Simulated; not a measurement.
# How well the gap of GeH/GeH/GeH (chair multilayer) can be computed, part 2 of 2

The study climbs from cheap functionals to G0W0 on GeH/GeH/GeH (chair multilayer) and then asks what each convergence step is worth.

Density functionals, hybrids, G0W0, plane waves, PAW. Known limits of the many-body steps: not at the basis limit; coarse mesh for a sheet; no spin-orbit coupling.

So far. Step 3 (PBE bands): The gap is direct, at Γ. Step 4 (PBE+SOC): The gap stands −0.09 eV against PBE.

**5. HSE06**

HSE06 mixes in a quarter of exact exchange at short range. Exchange couples all pairs of k points, which makes a full band path dear, so levels are read on the mesh and at chosen points.

This step: DFT, HSE06, plane waves, PAW; PAW set soft_1.

The input, input.yaml:

```yaml
crystal:
  lattice:
    - [4.0482442439, 0.0, 0.0]
    - [-2.024122122, 3.505882356, 0.0]
    - [0.0, 0.0, 50.2]
  atoms:
    - { symbol: Ge, position: [0.3333333333, 0.6666666667, 0.4112319098] }
    - { symbol: Ge, position: [0.6666666667, 0.3333333333, 0.3966065444] }
    - { symbol: H, position: [0.3333333333, 0.6666666667, 0.4420384565] }
    - { symbol: H, position: [0.6666666667, 0.3333333333, 0.3657228856] }
    - { symbol: Ge, position: [0.3333333333, 0.6666666667, 0.5072581093] }
    - { symbol: Ge, position: [0.6666666667, 0.3333333333, 0.4927418907] }
    - { symbol: H, position: [0.3333333333, 0.6666666667, 0.5380707984] }
    - { symbol: H, position: [0.6666666667, 0.3333333333, 0.4619292016] }
    - { symbol: Ge, position: [0.3333333333, 0.6666666667, 0.6033934556] }
    - { symbol: Ge, position: [0.6666666667, 0.3333333333, 0.5887680902] }
    - { symbol: H, position: [0.3333333333, 0.6666666667, 0.6342771144] }
    - { symbol: H, position: [0.6666666667, 0.3333333333, 0.5579615435] }
  periodic: [true, true, false]
kpoints:
  mp_grid: { grid: [3, 3, 1] }
  band_path:
    path: [[0.0, 0.0, 0.0], [0.5, 0.0, 0.0], [0.3333333333, 0.3333333333, 0.0]]
    npoints: 1
hamiltonian:
  xc: hse06
  pseudopotentials: { kind: paw, paw: { folder: soft_1 } }
scf:
  occupations: { method: fixed }
  n_extra_bands: 8
output:
  eigenvalues: true
```

Command:

```console
$ dft run input.yaml --threads 4 --pin off --max-ram 17510MiB --backend cpu --events-out ev --progress --plain --runs-dir out
```

Numbers of over 12 decimals in the logs are rounded to 6 here.

The log of the run:

```text
[...]
davidson cushion auto → on  (no smearing: the cushion is to keep the highest requested band from converging to the state above it; pin scf.eigensolver.cushion to override)
Crystal: 12 atoms, lattice volume = 712.472 Å³
Basis set: ecut = 420 eV, 13979 PW (Γ)
Bands: 53, of which v1, the nominal top of the filled ones, is band 45 counted from 1 (44 counted from 0)
Symmetry: 12 space group operations
[...]
k-points: 3 of 9
[...]
Internal energy: -25868.414898 eV  (E = F + TS)
E sigma→0 (E₀):  -25868.414898 eV
Fermi energy:    -5.277099 eV
[...]
--- Band table (eV) ---
  k-point 0: bands = [... 41 lower, -5.3097, -5.3097, -5.2771, -5.2771, -3.4804, -3.2569, -3.2032, -0.6564, ... 4 higher]
  k-point 1: bands = [... 41 lower, -7.9093, -6.6925, -6.6294, -6.5903, -2.6309, -2.3956, -2.2272, -0.7765, ... 4 higher]
  k-point 2: bands = [... 41 lower, -8.7307, -8.6904, -8.2976, -8.2976, -0.9845, -0.6489, -0.6489, -0.3058, ... 4 higher]
  the weakly bound empty levels are not read free of the cell's end (exact_exchange)
[key lines of the parts left out:]
Free energy (F): -25868.414898 eV
```

The job ended after 71 s (4 threads of AMD EPYC 9R45, shared host; peak memory 6.4 GiB; 4.4 min of CPU time).

Numbers from this step:

```
gap                             : 1.797 eV
valence top at                  : Γ
conduction bottom at            : Γ
least direct gap                : 1.797 eV
ionisation potential (top face) : 5.277 eV
electron affinity (top face)    : 3.480 eV
```

The gap stands +0.89 eV against PBE.

**6. G0W0, 3×3×1 mesh, 239 empty bands, screening to 28 eV, PAW set soft_1 files**

Now the one-shot GW correction: screening in the RPA, then the self-energy of the levels asked for. This step takes PAW set soft_1 files.

This step: G0W0 on PBE, plane waves, PAW; PAW set soft_1.

input.yaml, as its differences from that of step 5:

```diff
@@ -21,7 +21,4 @@
   mp_grid: { grid: [3, 3, 1] }
-  band_path:
-    path: [[0.0, 0.0, 0.0], [0.5, 0.0, 0.0], [0.3333333333, 0.3333333333, 0.0]]
-    npoints: 1
 hamiltonian:
-  xc: hse06
+  xc: pbe
   pseudopotentials: { kind: paw, paw: { folder: soft_1 } }
@@ -29,4 +26,7 @@
   occupations: { method: fixed }
-  n_extra_bands: 8
-output:
-  eigenvalues: true
+gw:
+  n_empty_bands: 239
+  ecut_chi: 28
+  qp_bands: [v4, c4]
+  qp_kpoints: band_edges
+  screening: { model: contour_deformation }
```

The log of the run:

```text
[...]
Crystal: 12 atoms, lattice volume = 712.472 Å³
Basis set: ecut = 420 eV, 13979 PW (Γ)
Bands: 57, of which v1, the nominal top of the filled ones, is band 45 counted from 1 (44 counted from 0)
Symmetry: 12 space group operations
[...]
k-points: 3 of 9
[...]
0    49     -0.9260    -3.2564    -2.6778    -6.1144  0.7574    -0.7436    -0.7457  root
[...]
1    46     -2.9533    -7.3722    -3.6503   -11.3677  0.7227    -2.6013    -2.6082  root
     1    47     -2.7307    -7.5326    -3.7187   -11.6395  0.7088    -2.3313    -2.3425  root
     1    48     -2.5794    -7.7766    -3.8069   -11.9920  0.7043    -2.1552    -2.1708  root
     1    49     -1.1839    -5.9199    -3.6497    -9.9097  0.7263    -0.8391    -0.8438  root
[key lines of the parts left out:]
SCF converged after 9 iterations
Free energy (F): -25862.763397 eV
Fermi energy:    -4.806619 eV
```

Elapsed: 12 s, on 4 threads; peak memory 2.1 GiB.

Numbers from this step:

```
bands summed                                 : 284
plane waves in the screening matrix          : 241
G0W0 gap on the mesh                         : 1.383 eV
k of the valence top                         : 0, 0, 0
k of the conduction bottom                   : 0, 0, 0
starting gap on the mesh                     : 0.8815 eV
least direct G0W0 gap on the computed points : 1.383 eV
```

The gap on the mesh goes from 0.88 eV to 1.38 eV, a correction of +0.50 eV. Between the two edge states, bare exchange in place of the xc potential would open the gap by 6.24 eV, and correlation takes back 5.74 eV. The start differs from the 0.90 eV found before because the density comes from another mesh.

**7. G0W0, 3×3×1 mesh, 571 empty bands, screening to 50 eV, PAW set soft_1 files**

Bands and screening cutoff are moved together, since each hides the error of the other.

input.yaml, as its differences from that of step 6:

```diff
@@ -26,5 +26,6 @@
   occupations: { method: fixed }
+  convergence: { dr2_threshold: 1.0e-10 }
 gw:
-  n_empty_bands: 239
-  ecut_chi: 28
+  n_empty_bands: 571
+  ecut_chi: 50.0
   qp_bands: [v4, c4]
```

The log of the run:

```text
[...]
Crystal: 12 atoms, lattice volume = 712.472 Å³
Basis set: ecut = 420 eV, 13979 PW (Γ)
Bands: 57, of which v1, the nominal top of the filled ones, is band 45 counted from 1 (44 counted from 0)
Symmetry: 12 space group operations
[...]
k-points: 3 of 9
[...]
SCF iter   1: F=—  HF=-25864.166541 eV  |F-HF|=—  |Δ(HF+E_count)|=         —  Δρ=3.06e-2  dr2=5.49e0  ethr=3.10e-3  ⟨swp⟩=6.0  Hψ=624  notcnv=0  defer=27
[...]
SCF iter  12: F=-25862.763397 eV  HF=-25862.763397 eV  |F-HF|=1.16e-10  |Δ(HF+E_count)|=  2.36e-10  Δρ=3.41e-8  dr2=1.05e-11  ethr=1.00e-12  ⟨swp⟩=16.3  Hψ=963  notcnv=0
SCF 1 converged in 12 iterations: F = -25862.763397 eV  dr2 = 1.05e-11
[...]
G₀W₀ screening: q 1/3
[... further progress lines ...]
[...]
SCF converged after 12 iterations
Free energy (F): -25862.763397 eV
[...]
Internal energy: -25862.763397 eV  (E = F + TS)
E sigma→0 (E₀):  -25862.763397 eV
Fermi energy:    -4.806569 eV
[...]
--- Band table (eV) ---
  k-point 0: bands = [... 41 lower, -4.8362, -4.8362, -4.8066, -4.8066, -3.9251, -3.6697, -3.5745, -0.9259 (-0.9259°), ... 8 higher]
  k-point 1: bands = [... 41 lower, -7.2043, -6.1371, -6.0753, -6.0390, -2.9532, -2.7306, -2.5793, -1.1838, ... 8 higher]
  k-point 2: bands = [... 41 lower, -7.9511, -7.9511, -7.5489, -7.5489, -1.2544, -1.0855, -1.0855, -0.6108, ... 8 higher]
  ° read free of the cell's end (the report's vacuum.weakly_bound_levels)
[...]
bands read: the sum over 616 bands ends inside a degenerate multiplet in 2 slots, whose members it reads at an even weight; the widest, k=0: bands 616 to 617 (counted from 1) at 1/2 each
[...]
0    42     -4.8362   -15.8981     1.8938   -13.8873  0.7000    -4.9539    -4.9532  root
     0    43     -4.8362   -15.8981     1.8938   -13.8873  0.7000    -4.9539    -4.9532  root
     0    44     -4.8066   -15.9395     1.8819   -13.9510  0.7044    -4.9138    -4.9132  root
     0    45     -4.8066   -15.9395     1.8819   -13.9510  0.7044    -4.9138    -4.9132  root
     0    46     -3.9251   -10.2392    -3.7260   -14.4942  0.7157    -3.3787    -3.3961  root
     0    47     -3.6697    -9.8818    -3.7723   -14.1454  0.7021    -3.1585    -3.1783  root
     0    48     -3.5745    -9.3540    -3.7770   -13.5180  0.7045    -3.1758    -3.1875  root
     0    49     -0.9259    -3.2565    -2.7513    -6.1145  0.7572    -0.8186    -0.8192  root
     1    42     -7.2043   -16.1054     2.7627   -13.0001  0.6878    -7.5512    -7.5468  root
     1    43     -6.1371   -15.3498     2.1710   -12.9871  0.6930    -6.3310    -6.3288  root
     1    44     -6.0753   -15.3959     2.1514   -13.0579  0.6894    -6.2640    -6.2619  root
     1    45     -6.0390   -15.4456     2.1368   -13.1332  0.6942    -6.2164    -6.2146  root
     1    46     -2.9532    -7.3722    -3.8122   -11.3677  0.7196    -2.7682    -2.7700  root
     1    47     -2.7306    -7.5326    -3.8866   -11.6395  0.7059    -2.5072    -2.5103  root
     1    48     -2.5793    -7.7766    -3.9823   -11.9920  0.7009    -2.3422    -2.3463  root
     1    49     -1.1838    -5.9199    -3.7850    -9.9098  0.7274    -0.9769    -0.9790  root
```

Wall time 35 s (4 threads); peak memory 4.4 GiB; 2.2 min of CPU time.

Numbers from this step:

```
bands summed                                 : 616
plane waves in the screening matrix          : 591
q-points in the mesh                         : 9
G0W0 gap on the mesh                         : 1.517 eV
k of the valence top                         : 0, 0, 0
k of the conduction bottom                   : 0, 0, 0
starting gap on the mesh                     : 0.8815 eV
Z at the valence top                         : 0.7044
Z at the conduction bottom                   : 0.7157
least direct G0W0 gap on the computed points : 1.517 eV
```

Against the run with 3×3×1 mesh, 239 empty bands, screening to 28 eV, PAW set soft_1 files, the gap moves by +0.13 eV.

Limits: finite bands, cutoff and mesh; coarse mesh for a sheet; no spin-orbit coupling. v1 is the top filled band, c1 the lowest empty one. Levels before and after the correction, in eV, zero at the valence-band top of each column:

```
           conduction bottom  valence top
Kohn-Sham               0.88         0.00
     G0W0               1.52         0.00
```

```
             level  occupation  energy (eV)
Kohn-Sham  Γ v4-v3           2       -0.030
Kohn-Sham  Γ v2-v1           2        0.000
Kohn-Sham     Γ c1           0        0.881
Kohn-Sham     Γ c2           0        1.137
Kohn-Sham     Γ c3           0        1.232
Kohn-Sham     Γ c4           0        3.881
     G0W0  Γ v4-v3           2       -0.040
     G0W0  Γ v2-v1           2        0.000
     G0W0     Γ c1           0        1.517
     G0W0     Γ c2           0        1.735
     G0W0     Γ c3           0        1.726
     G0W0     Γ c4           0        4.094
```

How the two edges are built up, in eV (the quasiparticle level is the starting level plus Σx plus Σc less Vxc):

```
      run               edge  start      Σx     Σc     Vxc     Z     QP
284 bands        valence top  -4.81  -15.94   2.20  -13.95  0.71  -4.59
284 bands  conduction bottom  -3.93  -10.24  -3.54  -14.49  0.72  -3.21
616 bands        valence top  -4.81  -15.94   1.88  -13.95  0.70  -4.91
616 bands  conduction bottom  -3.93  -10.24  -3.73  -14.49  0.72  -3.40
```

**8. The ladder**

Times are wall times on 4 threads of AMD EPYC 9R45, shared host, good to a factor of about two. G0W0 rows are gaps on the mesh, lowered by the amount that the mesh misses the start's edges, a rough step that assumes the same correction there.

```
                     level  gap (eV)  least direct gap (eV)   time
                       PBE      0.90                   0.90  4.8 s
                   PBE+SOC      0.81                   0.81   20 s
                     HSE06      1.80                   1.80   71 s
G0W0@PBE (239 empty bands)      1.38                      -   12 s
G0W0@PBE (571 empty bands)      1.52                      -   35 s
```

**9. Adding up the best estimate**

```
                                                                   term      eV  running total (eV)
                                             G0W0 on the mesh, top rung   1.517               1.517
to the limit, by a line in one over the bands through the two top rungs  +0.115               1.632
                                            spin-orbit change, from PBE  −0.094               1.538
```

**10. Summary of results**

| Quantity | Value |
| --- | --- |
| PBE gap | 0.90 eV, direct |
| HSE06 | 1.80 eV |
| G0W0, top rung on the mesh | 1.52 eV |
| best estimate, G0W0@PBE with spin-orbit change | 1.54 eV |
| GW settings of the top rung | 3×3×1 mesh, 571 empty bands, screening to 50 eV, PAW set soft_1 files |
| known limits | one-shot GW, static lattice; one k mesh, untested; coarse mesh for a sheet |

What this shows: The best estimate for G0W0@PBE is 1.54 eV, direct on the mesh, against 0.81 eV at the start (both with spin-orbit coupling). The limit rests on the two highest rungs, unchecked by another pair. Among the functionals HSE06 comes nearest: +0.16 eV from the estimate without its spin-orbit term (1.63 eV). All runs took 2.8 min, 28 % of it in G0W0. The mesh in the plane is coarse for a sheet; gap and any exciton binding can still move on denser ones.

[Paths, hosts, dates, memory and timing lines, banners, echoed tables and standing remarks are left out of the program output.]

[Logs are printed without paths, hosts, clocks, repeated set-up lines and the standing remarks that a program may print on its own settings, such as how far it seeks lower states.]

[Runs of the session that timed out or met a known fault of the program may be left out.]

[Cells called generated may have been cut or substituted from an entry of the Crystallography Open Database or the Materials Project.]

[Hosts, paths, dates, database ids (printed as entryN), source tags and the programs' standing remarks are cut or masked in the printed files.]
